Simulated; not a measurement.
# Stack of 1T-PbBrI under germanene, shifted by two thirds of the diagonal in a perpendicular field

What dipole does a perpendicular field induce in the stack of 1T-PbBrI under germanene, shifted by two thirds of the diagonal, and does the gap follow? A positive field points along +c.

Method: plane-wave DFT, LDA, built-in PAW, in the first sound run; inputs show where later runs differ.

This is a report of a sequence of runs, with most program output left out.

## (1) The structure

The cell holds 5 atoms: 1 I, 1 Pb, 1 Br and 2 Ge. Cell: a = 4.101 Å, b = 4.101 Å, c = 43.578 Å, α = 90.0°, β = 90.0°, γ = 120.0°. Regions: layer 1: 1T-PbBrI, 3 atoms (1 I, 1 Pb and 1 Br); layer 2: germanene, 2 atoms (2 Ge). Vacuum lies along c.

## (2) Relaxing the slab

The starting cell is a guess, so the in-plane lattice and the atoms are relaxed first, with the slab cut off from its images along the normal.

input.yaml

```yaml
crystal:
  lattice:
    - [4.1012105, 0.0, 0.0]
    - [-2.05060525, 3.5517524793, 0.0]
    - [0.0, 0.0, 43.5778610316]
  atoms:
    - { symbol: I, position: [0.6666666667, 0.3333333333, 0.4279696056] }
    - { symbol: Pb, position: [0.0, 0.0, 0.4612499102] }
    - { symbol: Br, position: [0.3333333333, 0.6666666667, 0.4850596273] }
    - { symbol: Ge, position: [0.3333333333, 0.6666666667, 0.5561966663] }
    - { symbol: Ge, position: [0.0, 0.0, 0.5720303944] }
  periodic: [true, true, false]
kpoints:
  mp_grid: { grid: [12, 12, 1] }
hamiltonian:
  xc: lda
scf:
  occupations: { method: fermi_dirac, width: 0.05 }
  convergence: { dr2_threshold: 1.0e-09 }
relax:
  f_tol: 0.004
  max_steps: 90
  cell: {}
output:
  write_potential: true
  write_density: true
  volumetric_format: npy
```

Started as:

```console
dft run input.yaml --threads 4 --pin off --max-ram 6144MiB --backend cpu --events-out ev --progress --plain --runs-dir out
```

The job ended after 4.8 min (4 threads of Arm Neoverse N1, shared host; peak memory 1.2 GiB).

Relaxation path:

| step | energy less that of the first step (eV) | largest force component (eV/Å) | volume (Å³) |
| --- | --- | --- | --- |
| 1 | 0.0000 | 4.7294 | 634.78 |
| 2 | -1.4772 | 2.6662 | 645.31 |
| 3 | -2.2900 | 1.4415 | 651.57 |
| 4 | -2.6762 | 0.7287 | 652.47 |
| 5 | -2.8532 | 0.2709 | 645.89 |
| 6 | -2.9160 | 0.1052 | 630.28 |
| 7 | -2.9226 | 0.0761 | 623.65 |
| 8 | -2.9161 | 0.2164 | 621.98 |
| 9 | -2.9243 | 0.0122 | 622.38 |
| 10 | -2.9245 | 0.0062 | 621.61 |
| 11 | -2.9245 | 0.0021 | 622.06 |
| 12* | -2.9240 | 0.0020 | 622.06 |

Relaxation steps marked * repeat the geometry before them on a plane-wave basis chosen anew for their cell, so energy and pressure can jump there. Relaxation step 8 was tried and not accepted.

Forces are held to the 6 operations that the run works with; a distortion that breaks them can't arise in this run.

| cell as run | before | after | change |
| --- | --- | --- | --- |
| a (Å) | 4.101 | 4.060 | -1.0 % |
| b (Å) | 4.101 | 4.060 | -1.0 % |

The atoms that moved most (Å, along periodic axes as changes of fractional coordinates times the final cell, across vacuum about the mean position):

| atom | dx | dy | dz | length |
| --- | --- | --- | --- | --- |
| I1 | 0.000 | 0.000 | -1.008 | 1.008 |
| Ge4 | 0.000 | 0.000 | 0.491 | 0.491 |
| Br3 | 0.000 | 0.000 | 0.445 | 0.445 |
| Ge5 | 0.000 | 0.000 | 0.438 | 0.438 |
| Pb2 | 0.000 | 0.000 | -0.366 | 0.366 |

Final coordinates:

```xyz
5
Lattice="4.0599 0.0000 0.0000 -2.0300 3.5160 0.0000 0.0000 0.0000 43.5779" Properties=species:S:1:pos:R:3
I     2.0300    1.1720   17.6417
Pb    0.0000    0.0000   19.7344
Br    0.0000    2.3440   21.5828
Ge    0.0000    2.3440   24.7290
Ge    0.0000    0.0000   25.3660
```

This step gave:

- energy at zero smearing: -30084.2435 eV

The lattice constant a goes from 4.101 to 4.060 Å.

## (3) Single point, field 0

A sawtooth potential applies the field, turning back in the middle of the vacuum. With the dipole correction the typed value is the field outside the slab. The induced dipole is small, so the SCF threshold is tight.

The cell differs from the one that the last finished run ended in (c 43.578 → 25.724 Å).

input.yaml

```yaml
crystal:
  lattice:
    - [4.0599135791, 0.0, 0.0]
    - [-2.0299567896, 3.5159882967, 0.0]
    - [0.0, 0.0, 25.7242314326]
  atoms:
    - { symbol: I, position: [0.6666666667, 0.3333333333, 0.3498646801] }
    - { symbol: Pb, position: [0.0, 0.0, 0.4312125091] }
    - { symbol: Br, position: [0.3333333333, 0.6666666667, 0.5030684721] }
    - { symbol: Ge, position: [0.3333333333, 0.6666666667, 0.6253738663] }
    - { symbol: Ge, position: [0.0, 0.0, 0.6501353199] }
kpoints:
  mp_grid: { grid: [12, 12, 1] }
  band_path:
    path: [[0, 0, 0], [0.5, 0, 0], [0.33333333, 0.33333333, 0], [0, 0, 0]]
    npoints: 16
hamiltonian:
  xc: lda
scf:
  occupations: { method: fermi_dirac, width: 0.05 }
  convergence: { dr2_threshold: 1.0e-10 }
efield:
  axis: 3
  dipole_correction: true
  ramp_position: 0.97
  ramp_width: 0.06
  amplitude: 0
output:
  dos: { projected: true, e_range: [-6, 5] }
  bader: true
  write_potential: true
  write_density: true
  volumetric_format: npy
  elf: true
```

It took 43 s on 4 threads; peak memory 0.97 GiB.

Numbers from this step:

```yaml
energy_at_zero_smearing: -30084.2434 eV
dipole_along_the_normal: -0.03568 e·Å
gap_along_the_path: 0.06171 eV
smallest_direct_gap_along_the_path: 0.06171 eV
step_between_the_vacuum_levels: 0.4523 eV
ionisation_energy_upper_face: 4.848 eV
electron_affinity_upper_face: 4.787 eV
ionisation_energy_lower_face: 4.396 eV
gap_the_smaller_of_path_and_mesh: 0.06171 eV
```

Running mean over a fixed 2.7 Å (it still follows the layers) of the planar mean; the ramp of the sawtooth is left out. The electron's electrostatic potential energy less the Fermi level by z:

| z (Å) | electron's electrostatic potential energy less the Fermi level (eV) |
| --- | --- |
| 3.5 | 4.37 |
| 4.0 | 4.37 |
| 4.5 | 4.37 |
| 5.0 | 4.37 |
| 5.5 | 4.36 |
| 6.0 | 4.32 |
| 6.5 | 4.14 |
| 7.0 | 3.43 |
| 7.5 | 2.22 |
| 8.0 | 1.01 |
| 8.5 | -0.294 |
| 9.0 | -1.43 |
| 9.5 | -3.09 |
| 10.0 | -4.43 |
| 10.5 | -5.26 |
| 11.0 | -5.24 |
| 11.5 | -6.05 |
| 12.0 | -6.48 |
| 12.5 | -5.02 |
| 13.0 | -2.88 |
| 13.5 | -1.47 |
| 14.0 | -0.299 |
| 14.5 | 0.528 |
| 15.0 | -0.394 |
| 15.5 | -2.62 |
| 16.0 | -4.16 |
| 16.5 | -4.48 |
| 17.0 | -3.66 |
| 17.5 | -1.58 |
| 18.0 | 1.18 |
| 18.5 | 3.34 |
| 19.0 | 4.41 |
| 19.5 | 4.71 |
| 20.0 | 4.79 |
| 20.5 | 4.82 |
| 21.0 | 4.82 |
| 21.5 | 4.82 |
| 22.0 | 4.82 |
| 22.5 | 4.82 |

The density of states has structure finer than the step of the table below, so its rows give means over 0.25 eV, whole bins alone (the curve runs from -6 to 2.02 eV). Peaks (eV: height): -4.730: 14.2, -3.680: 19.0, -3.380: 7.46, -2.690: 8.04, -2.530: 9.71, -1.560: 8.47, 1.440: 14.2.

Table of density of states by energy, zero at the Fermi level of the run, which the smearing sets inside the gap; means over each step:

| energy (eV) | density of states (states/eV a cell) |
| --- | --- |
| -5.75 | 1.03 |
| -5.50 | 2.25 |
| -5.25 | 2.52 |
| -5.00 | 2.65 |
| -4.75 | 5.54 |
| -4.50 | 2.92 |
| -4.25 | 2.62 |
| -4.00 | 3.19 |
| -3.75 | 6.55 |
| -3.50 | 3.99 |
| -3.25 | 3.85 |
| -3.00 | 3.15 |
| -2.75 | 3.29 |
| -2.50 | 5.27 |
| -2.25 | 4.79 |
| -2.00 | 2.54 |
| -1.75 | 1.51 |
| -1.50 | 3.02 |
| -1.25 | 1.79 |
| -1.00 | 1.97 |
| -0.75 | 1.24 |
| -0.50 | 0.579 |
| -0.25 | 0.205 |
| 0.00 | 0.0343 |
| 0.25 | 0.220 |
| 0.50 | 0.786 |
| 0.75 | 2.44 |
| 1.00 | 2.06 |
| 1.25 | 3.75 |
| 1.50 | 4.60 |
| 1.75 | 4.24 |

Projected DOS per atom over height of the atomic layer and energy from the Fermi level. Layers: I Pb Br Ge Ge from below.

Values in states/eV, 22 rows by 5 columns, each cell a mean:
```
0.26 1.36 0.29 0.99 0.89
0.47 1.79 0.44 0.66 0.59
0.30 1.12 0.27 0.32 0.48
0.20 0.52 0.12 0.50 0.71
0.02 0.05 0.01 0.13 0.23
0.00 0.01 0.00 0.02 0.03
0.01 0.03 0.01 0.16 0.15
0.03 0.04 0.03 0.48 0.57
0.06 0.05 0.07 0.78 0.93
0.13 0.07 0.20 0.98 1.18
0.27 0.11 0.23 0.43 0.52
1.65 0.34 0.59 0.86 0.83
2.43 0.49 0.88 0.42 0.40
1.59 0.24 0.57 0.33 0.31
1.51 0.15 1.24 0.39 0.39
2.78 0.33 2.36 0.44 0.35
0.68 0.41 1.82 0.14 0.10
0.59 0.45 1.43 0.11 0.06
1.05 0.86 2.37 0.33 0.20
0.44 0.54 1.07 0.20 0.17
0.51 0.64 0.90 0.18 0.17
0.09 0.12 0.16 0.18 0.18
```
Columns: height of the atomic layer (Å) from 9 to 16.7 (not evenly spaced); rows upwards: energy from the Fermi level (eV) from -5.96 to 1.96.

Electronic bands along the path, in eV, zero at the Fermi level of the run, which the smearing sets inside the gap:

| point | band 30 | band 31 | band 32 | band 33 | band 34 | band 35 | band 36 | band 37 |
| --- | --- | --- | --- | --- | --- | --- | --- | --- |
| Γ | -2.01 | -2.01 | -0.61 | -0.61 | 0.11 | 1.09 | 2.43 | 2.43 |
| halfway | -2.41 | -2.24 | -1.76 | -1.50 | 1.10 | 1.56 | 2.38 | 2.50 |
| M | -2.95 | -2.72 | -2.10 | -1.04 | 0.62 | 1.14 | 1.48 | 2.04 |
| halfway | -3.37 | -3.12 | -2.57 | -0.64 | 0.57 | 1.35 | 1.84 | 2.48 |
| K | -3.82 | -3.39 | -2.58 | -0.03 | 0.04 | 1.45 | 1.57 | 2.86 |
| halfway | -2.94 | -2.21 | -2.10 | -1.58 | 1.32 | 1.94 | 2.45 | 2.56 |
| Γ | -2.01 | -2.01 | -0.61 | -0.61 | 0.11 | 1.09 | 2.43 | 2.43 |

Valence density in the ca plane at fractional y = 0.667, with atoms of Br and Ge within 0.2 Å of it. It is the smooth field of the valence electrons, not physical close to the nuclei.

Ten steps, logarithmic in the rise over the least value, from '0' (0 e/Å³) to '9' (35 e/Å³), each cell a mean:
```
00000000000011111011100000000000001100000000
00000000000011111111100000000000000100000000
00000000000011111011100000000000001100000000
00000000000001100000000010000000011100000000
00000000000000000000001122100000121100000000
00000000000000000000001233210001354210000000
00000000000000000000012222321012697310000000
00000000000000000000012211321012698310000000
00000000000000000000012233210001354210000000
00000000000000000000001222110001122100000000
00000000000000100000000111000000011100000000
```
Columns run along c (16.0 Å, from fractional 0.16 to 0.78 of the cell), rows up along a (4.1 Å). Atoms in or near the plane, at fractional coordinates: Br at (0.50, 0.33), Ge at (0.63, 0.33).

ELF in the ca plane at fractional y = 0.667, with atoms of Br and Ge within 0.2 Å of it. It is the smooth field of the valence electrons, not physical close to the nuclei.

Ten even steps from '0' (0.00) to '9' (0.87), each cell a mean:
```
00000000000000247888863233321222100023455555
00000000000001257888873234321000000012344555
00000000000001247888863233321122100023455555
00000000000000135778752222223677520145666654
00000000000000012455431111247999851256555554
00000000000000000111110001379868972354323443
00000000000000000000000001588203983343001333
00000000000000000000000001588202983343001333
00000000000000000011100001379758972354223443
00000000000000012344421111248999951255555553
00000000000000125677752222224788620146666654
```
Columns run along c (16.0 Å, from fractional 0.08 to 0.70 of the cell), rows up along a (4.1 Å). Atoms in or near the plane, at fractional coordinates: Br at (0.50, 0.33), Ge at (0.63, 0.33).

Electrostatic potential energy in the ca plane at fractional y = 0.667, with atoms of Br and Ge within 0.2 Å of it. With pseudopotentials it is smooth inside the atoms' cores, unlike the true potential.

Ten even steps from '0' (-42 eV) to '9' (5 eV), each cell a mean:
```
99999999999988888887889999999999998889999999
99999999999988788887788999999999998889999999
99999999999988888887789999999999998889999999
99999999999999899988889999999999988899999999
99999999999999999999998766899998766899999999
99999999999999999999997300389986322589999999
99999999999999999999985000069984100379999999
99999999999999999999985000069984100379999999
99999999999999999999997200279986212589999999
99999999999999999999998755799998656799999999
99999999999999999988889999999999988899999999
```
Columns run along c (16.0 Å, from fractional 0.16 to 0.78 of the cell; values clipped at the 3rd and 97th percentile), rows up along a (4.1 Å). Atoms in or near the plane, at fractional coordinates: Br at (0.50, 0.33), Ge at (0.63, 0.33).

The gap is 0.06 eV, with the valence edge 4.85 eV and the conduction edge 4.79 eV under the upper vacuum level. Spin-orbit coupling, left out in this run, matters for the bands of elements this heavy.

## (4) Single point, field 0.1 V/Å

input.yaml, as its differences from that of step 3:

```diff
@@ -26,6 +26,4 @@
   ramp_width: 0.06
-  amplitude: 0
+  amplitude: 0.1
 output:
-  dos: { projected: true, e_range: [-6, 5] }
-  bader: true
   write_potential: true
@@ -33,2 +31 @@
   volumetric_format: npy
-  elf: true
```

Run time: 34 s. Hardware: 4 threads; peak memory 0.87 GiB; 2.2 min of CPU time.

The dipole is 0.0415 e·Å, 0.0772 e·Å from its value without field, and the gap 0.078 eV.

## (5) Single point, field -0.1 V/Å

input.yaml, as its differences from that of step 4:

```diff
@@ -26,3 +26,3 @@
   ramp_width: 0.06
-  amplitude: 0.1
+  amplitude: -0.1
 output:
```

It took 34 s on 4 threads; peak memory 0.87 GiB; 2.2 min of CPU time.

The dipole is -0.113 e·Å, -0.0771 e·Å from its value without field, and the gap 0.045 eV.

## (6) Single point, field 0.2 V/Å

input.yaml, as its differences from that of step 5:

```diff
@@ -26,3 +26,3 @@
   ramp_width: 0.06
-  amplitude: -0.1
+  amplitude: 0.2
 output:
```

Elapsed: 35 s, on 4 threads; peak memory 0.88 GiB; 2.3 min of CPU time.

The dipole is 0.119 e·Å, 0.155 e·Å from its value without field, and the gap 0.095 eV.

## (7) Atoms held, field -0.2 V/Å

input.yaml, as its differences from that of step 6:

```diff
@@ -26,3 +26,3 @@
   ramp_width: 0.06
-  amplitude: 0.2
+  amplitude: -0.2
 output:
```

Wall time 33 s (4 threads); peak memory 0.87 GiB; 2.2 min of CPU time.

The dipole is -0.190 e·Å, -0.154 e·Å from its value without field.

## (8) Single point, field 0.35 V/Å

input.yaml, as its differences from that of step 7:

```diff
@@ -26,4 +26,6 @@
   ramp_width: 0.06
-  amplitude: -0.2
+  amplitude: 0.35
 output:
+  dos: { projected: true, e_range: [-6, 5] }
+  bader: true
   write_potential: true
@@ -31 +33,2 @@
   volumetric_format: npy
+  elf: true
```

Elapsed: 47 s, on 4 threads; peak memory 0.96 GiB.

The dipole is 0.235 e·Å, 0.271 e·Å from its value without field, and the gap 0.120 eV.

## (9) Response, atoms held

This step: plane-wave DFT, LDA, built-in PAW; response to a field along the normal, atoms held.

The dipoles give the slope, and the difference of two potentials shows where the field is screened.

This step gave:

```
equivalent conductor thickness p/(ε₀AE) : 9.783 Å
distance between the outer atoms        : 7.724 Å
```

Dipole of the cell against applied field:

| applied field (V/Å) | dipole of the cell (e·Å) |
| --- | --- |
| -0.200 | -0.190 |
| -0.100 | -0.113 |
| 0.000 | -0.0357 |
| 0.100 | 0.0415 |
| 0.200 | 0.119 |
| 0.350 | 0.235 |

Local field over the applied field, running mean. From the potentials at -0.1 and 0.1 V/Å; running mean over 2.5 Å. Local field over applied field against z:

z (Å), local field over applied field and a bar:
```
        5      0.996 ##############################
        6      0.960 #############################
        7      0.776 #######################
        8      0.431 ############
        9      0.139 ###
       10      0.062 #
       11      0.051 
       12      0.037 
       13      0.078 #
       14      0.139 ###
       15      0.117 ##
       16      0.048 
       17      0.149 ####
       18      0.461 #############
       19      0.812 ########################
       20      0.966 #############################
       21      0.996 ##############################
```

Electrons, planar mean, per unit field. Induced electron density against z:

| z (Å) | induced electron density (e/Å³ per V/Å) |
| --- | --- |
| 4.5 | 5.4e-6 |
| 5.0 | 1.8e-5 |
| 5.5 | 5.9e-5 |
| 6.0 | 1.8e-4 |
| 6.5 | 5.4e-4 |
| 7.0 | 0.00137 |
| 7.5 | 0.00278 |
| 8.0 | 0.00346 |
| 8.5 | 0.00166 |
| 9.0 | 6.6e-4 |
| 9.5 | -6.1e-6 |
| 10.0 | -5.9e-4 |
| 10.5 | -1.6e-4 |
| 11.0 | 5.5e-4 |
| 11.5 | 4.9e-4 |
| 12.0 | -5.4e-5 |
| 12.5 | -3.2e-4 |
| 13.0 | -3.2e-4 |
| 13.5 | -9.7e-4 |
| 14.0 | -8.2e-4 |
| 14.5 | 4.6e-4 |
| 15.0 | 0.00146 |
| 15.5 | 6.7e-4 |
| 16.0 | -7.3e-4 |
| 16.5 | 3.5e-4 |
| 17.0 | -2.6e-5 |
| 17.5 | -0.00314 |
| 18.0 | -0.00355 |
| 18.5 | -0.00223 |
| 19.0 | -0.00108 |
| 19.5 | -4.5e-4 |
| 20.0 | -1.6e-4 |
| 20.5 | -5.7e-5 |
| 21.0 | -1.9e-5 |
| 21.5 | -5.9e-6 |

The smaller of the gaps on the path and on the k-mesh, counted as 0 under 0.03 eV. Table of gap by applied field:

| applied field (V/Å) | gap (eV) |
| --- | --- |
| -0.200 | 0 |
| -0.100 | 0.0454 |
| 0.000 | 0.0617 |
| 0.100 | 0.0782 |
| 0.200 | 0.0949 |
| 0.350 | 0.120 |

By hand: between -0.1 and 0.1 V/Å the dipole changes by 0.1543 e·Å, a slope of 0.7717 e·Å²/V. A perfect conductor of thickness t has p = ε₀AEt, so t = 180.95 × 0.7717 / 14.275 = 9.78 Å (e/ε₀ = 180.95 V·Å, A in Å²).

The induced dipole is that of a conductor 9.78 Å thick.

## (10) Relaxing in the field, field 0.1 V/Å

This step: plane-wave DFT, LDA, built-in PAW.

Now the atoms may follow the field. A weak field makes forces of meV/Å to tens of meV/Å, so the force tolerance is set well below the usual one.

input.yaml, the sections that differ from step 8:

```yaml
kpoints:
  mp_grid: { grid: [12, 12, 1] }
efield:
  axis: 3
  dipole_correction: true
  ramp_position: 0.97
  ramp_width: 0.06
  amplitude: 0.1
relax:
  f_tol: 0.001
  max_steps: 60
output:
  write_potential: true
  write_density: true
  volumetric_format: npy
# crystal, hamiltonian, scf: as in step 8
```

Run time: 54 s. Hardware: 4 threads; peak memory 0.77 GiB; 3.5 min of CPU time.

Hardly anything moved in the relaxation; the energy changed by under 0.2 meV an atom.

This step gave:

```yaml
energy_at_zero_smearing: -30084.2438 eV
dipole_along_the_normal: 0.04264 e·Å
```

The relaxation took 5 steps and lowered the energy by 5.9e-5 eV; the largest force on the free atoms ends at 4.2e-4 eV/Å.

The dipole is 0.0426 e·Å, 0.0783 e·Å from its value without field, and the gap on the mesh 0.077 eV.

## (11) Field on, atoms free, field -0.1 V/Å

The opposite sign, again from the field-free geometry; the difference of the two cancels what relaxes without a field.

input.yaml, as its differences from that of step 10:

```diff
@@ -23,3 +23,3 @@
   ramp_width: 0.06
-  amplitude: 0.1
+  amplitude: -0.1
 relax:
```

The job ended after 48 s (4 threads; peak memory 0.77 GiB).

Hardly anything moved in the relaxation; the energy changed by under 0.2 meV an atom.

This step gave:

| Item | Value |
| --- | --- |
| energy at zero smearing | -30084.2509 eV |
| dipole along the normal | -0.1139 e·Å |

The relaxation took 4 steps and lowered the energy by 5.6e-5 eV; the largest force on the free atoms ends at 8.8e-4 eV/Å.

The dipole is -0.114 e·Å, -0.0782 e·Å from its value without field.

(Part 1 of 2 ends here.)

[Logs are printed without paths, hosts, clocks, repeated set-up lines and the standing remarks that a program may print on its own settings, such as how far it seeks lower states.]

[Hosts, paths, dates, database ids (printed as entryN), source tags and the programs' standing remarks are cut or masked in the printed files.]

[Maps of the electrostatic potential energy from the program leave out the sawtooth potential of an applied field or a dipole correction, so their vacuum need not be flat; planar profiles and work functions include it.]
